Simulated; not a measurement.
## HgO (model cell, started as CsCl type): from the cell to its phonons

Aim: the vibrations of HgO (model cell, started as CsCl type), their spectra, and whether the structure is stable.

Main program and level: unnamed code; DFT PBEsol, scalar-relativistic, plane waves, PAW; PAW set soft_1.

The structure was built from a prototype and need not be the compound's stable phase.

## (1) The structure

It takes space group Pm-3m (No. 221, cubic). The conventional cell has a = 2.906 Å, b = 2.906 Å, c = 2.906 Å, α = 90.00°, β = 90.00°, γ = 90.00°. Hg has 8 O at 2.52 Å nearest. Nearest to O lie 8 Hg at 2.52 Å. Farther neighbours and most contacts between anions are not listed.

As a file:

```cif
data_structure
_symmetry_space_group_name_H-M 'P 1'
_symmetry_Int_Tables_number 1
_cell_length_a 2.9061
_cell_length_b 2.9061
_cell_length_c 2.9061
_cell_angle_alpha 90.000
_cell_angle_beta 90.000
_cell_angle_gamma 90.000
_cell_volume 24.54
loop_
_atom_site_label
_atom_site_type_symbol
_atom_site_fract_x
_atom_site_fract_y
_atom_site_fract_z
_atom_site_occupancy
Hg1 Hg 0.00000 0.00000 0.00000 1
O2 O 0.50000 0.50000 0.50000 1
```

## (2) Coarse relaxation

A rough relaxation comes first, because large forces or stress need no tight tolerances yet.

input.yaml

```yaml
crystal:
  lattice:
    - [2.90615, 0.0, 0.0]
    - [0.0, 2.90615, 0.0]
    - [0.0, 0.0, 2.90615]
  atoms:
    - { symbol: Hg, position: [0.0, 0.0, 0.0] }
    - { symbol: O, position: [0.5, 0.5, 0.5] }
kpoints:
  mp_grid: { grid: [8, 8, 8] }
hamiltonian:
  xc: pbesol
  pseudopotentials: { kind: paw, paw: { folder: soft_1 }, xc_functional: pbe }
scf:
  occupations: { method: gaussian, width: 0.1 }
output:
  forces: true
  stress: true
  eigenvalues: true
relax:
  adjacent_minimum: "off"
  f_tol: 0.05
  max_steps: 80
  cell: { stress_tol: 0.5 }
```

Command:

```bash
$ dft run input.yaml --threads 4 --pin off --max-ram 10240MiB --backend cpu --events-out ev --progress --plain --runs-dir out
```

Numbers of over 12 decimals in the logs are rounded to 6 here.

What it wrote:

```text
The last accepted step is kept in <dir> (removed where the run ends without a failure and the disk answers)
Engine: dft, aarch64-unknown-linux-gnu
Pseudopotentials: kind: paw
Pseudopotential: Hg, paw, valence charge 20, recommended cutoff 420 eV (normal), soft_1/Hg.paw
Pseudopotential: O, paw, valence charge 6, recommended cutoff 420 eV (normal), soft_1/O.paw
Functional definition: PBEsol
[...]
--- Relaxed structure (4 steps of the walk, 4 accepted, 1 SCFs on fresh bases) ---
  F+E_penalty+E_count = -14228.11421602 eV   max|allowed force component| = 1.791e-30 eV/Å   (the final SCF, on the basis selected at the relaxed cell)
  cell:  # Å, volume = 25.9610 Å³
    - [2.961015, 0, 0]
    - [0, 2.961015, 0.0]
    - [0, 0.0, 2.961015]
  atoms:
    - { symbol: Hg, position: [0, 0, 0.0] }
    - { symbol: O, position: [0.5, 0.5, 0.5] }
[key lines of the parts left out:]
SCF converged after 6 iterations
Free energy (F): -14228.114216 eV
Fermi energy:    14.849605 eV
P = ⅓ Tr σ = 0.2915 GPa (2.915 kbar)
```

Elapsed: 1.8 s, on 4 threads of Arm Neoverse V1, shared host; peak memory 0.29 GiB.

Relaxation path:

| step | energy less that of the first step (eV) | largest force component (eV/Å) | pressure (GPa) | volume (Å³) |
| --- | --- | --- | --- | --- |
| 1 | 0.0000 | 0.0000 | 9.89 | 24.54 |
| 2 | -0.0210 | 0.0000 | -5.12 | 26.93 |
| 3 | -0.0384 | 0.0000 | -0.58 | 26.07 |
| 4 | -0.0388 | 0.0000 | 0.04 | 25.96 |
| 5* | -0.0427 | 0.0000 | 0.29 | 25.96 |

Relaxation steps marked * repeat the geometry before them on a plane-wave basis chosen anew for their cell, so energy and pressure can jump there.

The run keeps the 48 symmetry operations that it works with, so distortions that break them were not tested.

```csv
"conventional cell, symmetrised",before,after,change
a (Å),2.906,2.961,+1.9 %
b (Å),2.906,2.961,+1.9 %
c (Å),2.906,2.961,+1.9 %
volume (Å³/atom),12.27,12.98,+5.8 %
```

Final coordinates:

```
Hg O
1.0
     2.96102    0.00000    0.00000
     0.00000    2.96102    0.00000
     0.00000    0.00000    2.96102
Hg O
1 1
Direct
  0.00000 0.00000 0.00000
  0.50000 0.50000 0.50000
```

This step gave:

| Property | Result |
| --- | --- |
| pressure | 0.2915 GPa |
| volume per atom | 12.98 Å³ |
| gap on the k-mesh | 0 eV |

In this step the volume went from 12.27 to 12.98 Å³/atom.

## (3) Bringing the structure to rest

The cell and atoms are relaxed, since residual forces and stress would shift the frequencies.

input.yaml, the sections that differ from step 2:

```yaml
crystal:
  lattice:
    - [2.9610154352, 0.0, 0.0]
    - [0.0, 2.9610154352, 0.0]
    - [0.0, 0.0, 2.9610154352]
  atoms:
    - { symbol: Hg, position: [0.0, 0.0, 0.0] }
    - { symbol: O, position: [0.5, 0.5, 0.5] }
kpoints:
  mp_grid: { grid: [14, 14, 14] }
relax:
  adjacent_minimum: "off"
  f_tol: 0.005
  max_steps: 80
  cell: { stress_tol: 0.05 }
# hamiltonian, scf, output: as in step 2
```

What it wrote:

```text
[...]
Crystal: 2 atoms, lattice volume = 25.961 Å³
Basis set: ecut = 420 eV, 485 PW (Γ), exchange–correlation on 40×40×40 points (8 copies of the dense FFT grid, shifted against one another)
Bands: 17, of which v1, the nominal top of the filled ones, is band 13 counted from 1 (12 counted from 0)
Symmetry: 48 space group operations
[...]
k-points: 120 of 2744
[...]
k-point 119: bands = [... 9 lower, 10.6520, 14.5455, 14.5455, 14.5455, 20.0554, 20.0554, 20.0554, 20.8146]
--- Relaxed structure (3 steps of the walk, 3 accepted, 1 SCFs on fresh bases) ---
[...]
cell:  # Å, volume = 26.0180 Å³
    - [2.963178, 0, 0]
    - [0, 2.963178, 0]
    - [0, 0, 2.963178]
  atoms:
    - { symbol: Hg, position: [0, 0, 0] }
    - { symbol: O, position: [0.5, 0.5, 0.5] }
[key lines of the parts left out:]
SCF converged after 6 iterations
Free energy (F): -14228.113630 eV
Fermi energy:    14.765611 eV
P = ⅓ Tr σ = 0.0070 GPa (0.070 kbar)
```

The job ended after 3.2 s (4 threads; peak memory 0.35 GiB; 11 s of CPU time).

Little changed from the start: no atom moved by 0.005 Å and no cell edge by 0.1 %.

This step gave:

| Quantity | Value |
| --- | --- |
| pressure | 0.006997 GPa |
| volume per atom | 13.01 Å³ |

In this step the volume went from 12.98 to 13.01 Å³/atom.

## (4) Tight relaxation

Phonons need a cell at rest on their own settings, so the relaxation is repeated with tight tolerances on forces and stress, using the mesh and the filling of the phonon run that follows.

input.yaml

```yaml
crystal:
  lattice:
    - [2.9631778888, 0.0, 0.0]
    - [0.0, 2.9631778888, 0.0]
    - [0.0, 0.0, 2.9631778888]
  atoms:
    - { symbol: Hg, position: [0.0, 0.0, 0.0] }
    - { symbol: O, position: [0.5, 0.5, 0.5] }
kpoints:
  mp_grid: { grid: [16, 16, 16] }
hamiltonian:
  xc: pbesol
  pseudopotentials: { kind: paw, paw: { folder: soft_1 }, xc_functional: pbe }
scf:
  occupations: { method: methfessel_paxton, width: 0.2 }
output:
  forces: true
  stress: true
  eigenvalues: true
  write_density: true
  write_potential: true
  elf: true
  volumetric_format: npy
relax:
  adjacent_minimum: "off"
  f_tol: 0.001
  max_steps: 60
  cell: { stress_tol: 0.01 }
```

What it wrote:

```text
[...]
Crystal: 2 atoms, lattice volume = 26.018 Å³
Basis set: ecut = 420 eV, 485 PW (Γ), exchange–correlation on 40×40×40 points (8 copies of the dense FFT grid, shifted against one another)
Bands: 17, of which v1, the nominal top of the filled ones, is band 13 counted from 1 (12 counted from 0)
Symmetry: 48 space group operations
[...]
k-points: 165 of 4096
[...]
k-point 164: bands = [... 9 lower, 10.6571, 14.5482, 14.5482, 14.5482, 20.0592, 20.0592, 20.0592, 20.8203]
--- Relaxed structure (3 steps of the walk, 3 accepted, 1 SCFs on fresh bases) ---
[...]
cell:  # Å, volume = 26.0140 Å³
    - [2.963028, 0, 0]
    - [0, 2.963028, 0]
    - [0, 0, 2.963028]
  atoms:
    - { symbol: Hg, position: [0, 0, 0] }
    - { symbol: O, position: [0.5, 0.5, 0.5] }
[key lines of the parts left out:]
SCF converged after 4 iterations
Free energy (F): -14228.110594 eV
Fermi energy:    14.743892 eV
P = ⅓ Tr σ = -0.0006 GPa (-0.006 kbar)
```

Elapsed: 4 s, on 4 threads; peak memory 0.38 GiB; 14 s of CPU time.

Little changed from the start: no atom moved by 0.005 Å and no cell edge by 0.1 %.

Numbers from this step:

```
pressure : -6.29e-4 GPa
```

Electrostatic potential energy in the ac plane at fractional y = 0.500, with atoms of O within 0.2 Å of it. With pseudopotentials it is smooth inside the atoms' cores, unlike the true potential.

Ten even steps from '_' (-24 eV) to '@' (20 eV):
```
%%%%%%@@@@@@@@@@@@@@@@@@@@%%%%
%%%%@@@@@@@@@@@@@@@@@@@@@@@@%%
@@@@@@@@@@@@@@@@@@@@@@@@@@@@@@
@@@@@@@@@@@@%%****%%@@@@@@@@@@
@@@@@@@@@@**--....--**@@@@@@@@
@@@@@@@@%%--________--%%@@@@@@
@@@@@@@@**..________..**@@@@@@
@@@@@@@@**..________..**@@@@@@
@@@@@@@@%%--________--%%@@@@@@
@@@@@@@@@@**--....--**@@@@@@@@
@@@@@@@@@@@@%%****%%@@@@@@@@@@
@@@@@@@@@@@@@@@@@@@@@@@@@@@@@@
%%%%@@@@@@@@@@@@@@@@@@@@@@@@%%
%%%%%%@@@@@@@@@@@@@@@@@@@@%%%%
%%%%%%@@@@@@@@@@@@@@@@@@@@%%%%
```
Columns run along a (3.0 Å; values clipped at the 3rd and 97th percentile), rows up along c (3.0 Å). Atoms in or near the plane, at fractional coordinates: O at (0.50, 0.50).

ELF in the ac plane at fractional y = 0.500, with atoms of O within 0.2 Å of it. It is the smooth field of the valence electrons, not physical close to the nuclei.

Ten even steps from '_' (0.05) to '@' (0.81):
```
......____________________....
....______..::::::::..______..
______..::==**####**==::..____
______::++##@@@@@@@@##++::____
____..==##@@@@@@@@@@@@##==..__
____::**@@@@@@%%%%@@@@@@**::__
____::##@@@@%%++++%%@@@@##::__
____::##@@@@%%++++%%@@@@##::__
____::**@@@@@@%%%%@@@@@@**::__
____..==##@@@@@@@@@@@@##==..__
______::++##@@@@@@@@##++::____
______..::==**####**==::..____
....______..::::::::..______..
......____________________....
......____________________....
```
Columns run along a (3.0 Å), rows up along c (3.0 Å). Atoms in or near the plane, at fractional coordinates: O at (0.50, 0.50).

Valence density in the ac plane at fractional y = 0.500, with atoms of O within 0.2 Å of it. It is the smooth field of the valence electrons, not physical close to the nuclei.

Values in e/Å³, 15 rows by 15 columns:
```
0.2 0.2 0.2 0.2 0.1 0.1 0.1 0.1 0.1 0.1 0.1 0.1 0.2 0.2 0.2
0.2 0.2 0.2 0.2 0.2 0.2 0.2 0.2 0.2 0.2 0.2 0.2 0.2 0.2 0.2
0.2 0.2 0.2 0.2 0.2 0.3 0.4 0.4 0.4 0.4 0.3 0.2 0.2 0.2 0.2
0.1 0.1 0.2 0.2 0.3 0.6 0.9 1.1 1.1 0.9 0.6 0.3 0.2 0.2 0.1
0.1 0.1 0.2 0.3 0.6 1.1 1.9 2.7 2.7 1.9 1.1 0.6 0.3 0.2 0.1
0.1 0.1 0.2 0.4 0.9 1.9 3.8 5.4 5.4 3.8 1.9 0.9 0.4 0.2 0.1
0.1 0.1 0.2 0.4 1.1 2.7 5.4 7.6 7.6 5.4 2.7 1.1 0.4 0.2 0.1
0.1 0.1 0.2 0.4 1.1 2.7 5.4 7.6 7.6 5.4 2.7 1.1 0.4 0.2 0.1
0.1 0.1 0.2 0.4 0.9 1.9 3.8 5.4 5.4 3.8 1.9 0.9 0.4 0.2 0.1
0.1 0.1 0.2 0.3 0.6 1.1 1.9 2.7 2.7 1.9 1.1 0.6 0.3 0.2 0.1
0.1 0.1 0.2 0.2 0.3 0.6 0.9 1.1 1.1 0.9 0.6 0.3 0.2 0.2 0.1
0.2 0.2 0.2 0.2 0.2 0.3 0.4 0.4 0.4 0.4 0.3 0.2 0.2 0.2 0.2
0.2 0.2 0.2 0.2 0.2 0.2 0.2 0.2 0.2 0.2 0.2 0.2 0.2 0.2 0.2
0.2 0.2 0.2 0.2 0.1 0.1 0.1 0.1 0.1 0.1 0.1 0.1 0.2 0.2 0.2
0.2 0.2 0.2 0.2 0.1 0.1 0.1 0.1 0.1 0.1 0.1 0.1 0.2 0.2 0.2
```
Columns run along a (3.0 Å), rows up along c (3.0 Å). Atoms in or near the plane, at fractional coordinates: O at (0.50, 0.50).

The forces vanish by symmetry and the pressure is -0.001 GPa, within the tolerances set. The cell now holds 13.01 Å³/atom.

## (5) Zone-centre response

The zone centre comes first: it holds the modes that light can see, as far as symmetry allows. No field response is asked, since the mesh shows no gap.

input.yaml, the sections that differ from step 4:

```yaml
crystal:
  lattice:
    - [2.9630281283, 0.0, 0.0]
    - [0.0, 2.9630281283, 0.0]
    - [0.0, 0.0, 2.9630281283]
  atoms:
    - { symbol: Hg, position: [0.0, 0.0, 0.0] }
    - { symbol: O, position: [0.5, 0.5, 0.5] }
output:
  eigenvalues: true
phonons:
  method: dfpt
# kpoints, hamiltonian, scf: as in step 4
# relax: removed
```

What it wrote:

```text
[...]
Crystal: 2 atoms, lattice volume = 26.014 Å³
Basis set: ecut = 420 eV, 485 PW (Γ), exchange–correlation on 40×40×40 points (8 copies of the dense FFT grid, shifted against one another)
Bands: 17, of which v1, the nominal top of the filled ones, is band 13 counted from 1 (12 counted from 0)
Symmetry: 48 space group operations
k-points: 405 of 4096 (irreducible under 8 space group operations, time reversal used)
[...]
SCF iter   1: F=—  HF=-14228.360251 eV  |F-HF|=—  |Δ(HF+E_count)|=         —  Δρ=8.06e-2  dr2=1.13e0  ethr=3.10e-3  ⟨swp⟩=4.2  Hψ=28623  notcnv=0
[...]
SCF iter   8: F=-14228.110594 eV  HF=-14228.110594 eV  |F-HF|=3.64e-12  |Δ(HF+E_count)|=  4.58e-10  S|Δr|=    0.00e0  Δρ=1.04e-7  dr2=9.86e-13  ethr=1.00e-12  ⟨swp⟩=4.0  Hψ=33181  notcnv=0
SCF 1 converged in 8 iterations: F = -14228.110594 eV  dr2 = 9.86e-13
[...]
DFPT response loops at Γ: preconditioner auto → Kerker (q_TF=auto, 2.728 Å⁻¹) (partly filled bands, converged f_vac=0.000); β = 1.00, the filter's whole step (`scf.mixing.beta` (0.50) is not read by the response loops under this deck's `scf.mixing.preconditioner`; to damp them name `kerker` or `kerker_dos`, under which they read `scf.mixing.beta`, and type it under 1.00, their step now; both keys bind the ground state too); Broyden in place of MSR1
SCF converged after 8 iterations
[...]
Free energy (F): -14228.110594 eV
[...]
Internal energy: -14228.116051 eV  (E = F + TS)
E sigma→0 (E₀):  -14228.111958 eV
Entropy (-TS):   0.005457 eV (2.728 meV/atom)
Fermi energy:    14.743892 eV
[...]
--- Band table (eV; the first three rows and the last of 405) ---
  k-point 0: bands = [... 9 lower, 9.9794, 11.3267, 13.3741, 13.3741, 13.3741, 29.9681, 29.9681, 30.0017]
  k-point 1: bands = [... 9 lower, 9.9824, 11.1195, 13.4434, 13.4434, 13.6086, 28.7719, 29.8908, 29.9769]
  k-point 2: bands = [... 9 lower, 9.9910, 10.7179, 13.6302, 13.6302, 14.1254, 27.4091, 29.6730, 29.8935]
  k-point 404: bands = [... 9 lower, 10.6571, 14.5482, 14.5482, 14.5482, 20.0592, 20.0592, 20.0592, 20.8203]
--- Phonons (Γ-DFPT): 2 representative perturbations + reference, on 405 of 4096 k-points (Σ response iterations 7) ---
  k mesh reduced under 8 symmetry operations, with k and −k counted as one. Each operation leaves every solved perturbation unchanged. A smaller set is not used because it would not reduce the number of displacements times k-points to solve
  ASR residual: 5.945e-5 → 0.000e0 eV/Å²; symmetrization residual: 1.089e-6 eV/Å²
  ASR residual per site (eV/Å²): 5.95e-5 4.57e-5
  Γ frequencies (cm⁻¹): 0.00 0.00 0.00 86.03 86.03 86.03
  non-analytic LO–TO correction: not included (Born effective charges unavailable; polar crystals: no LO–TO splitting at Γ)
```

Wall time 11 s (4 threads); peak memory 0.72 GiB.

This step gave:

- sum-rule residual before enforcement: 5.95e-5 eV/Å²
- point group: m-3m
- highest optical mode at the zone centre (no LO-TO term): 86.03 cm⁻¹
- lowest optical zone-centre mode: 86.03 cm⁻¹

Patterns of degenerate modes are one choice out of their space. The modes at Γ (shares of kinetic energy by element, %):

```
mode  frequency (cm⁻¹)  symmetry  Hg %  O %
   1               0.0  acoustic    93    7
   2               0.0  acoustic    93    7
   3               0.0  acoustic    93    7
   4              86.0       T1u     7   93
   5              86.0       T1u     7   93
   6              86.0       T1u     7   93
```

Displacements in mode 6 (86.0 cm⁻¹), the largest set to 1:
```
Hg1  0.00  0.00 -0.08
O2   0.00  0.00  1.00
```

Before it was imposed, the acoustic sum rule was missed by 5.9e-5 eV/Å². Small misses are needed for a sound result but don't prove that mesh and cutoff are converged. The lowest optical mode is real, 86.0 cm⁻¹.

(Part 1 of 2 ends here.)

[Logs are printed without paths, hosts, clocks, repeated set-up lines and the standing remarks that a program may print on its own settings, such as how far it seeks lower states.]

[Hosts, paths, dates, database ids (printed as entryN), source tags and the programs' standing remarks are cut or masked in the printed files.]
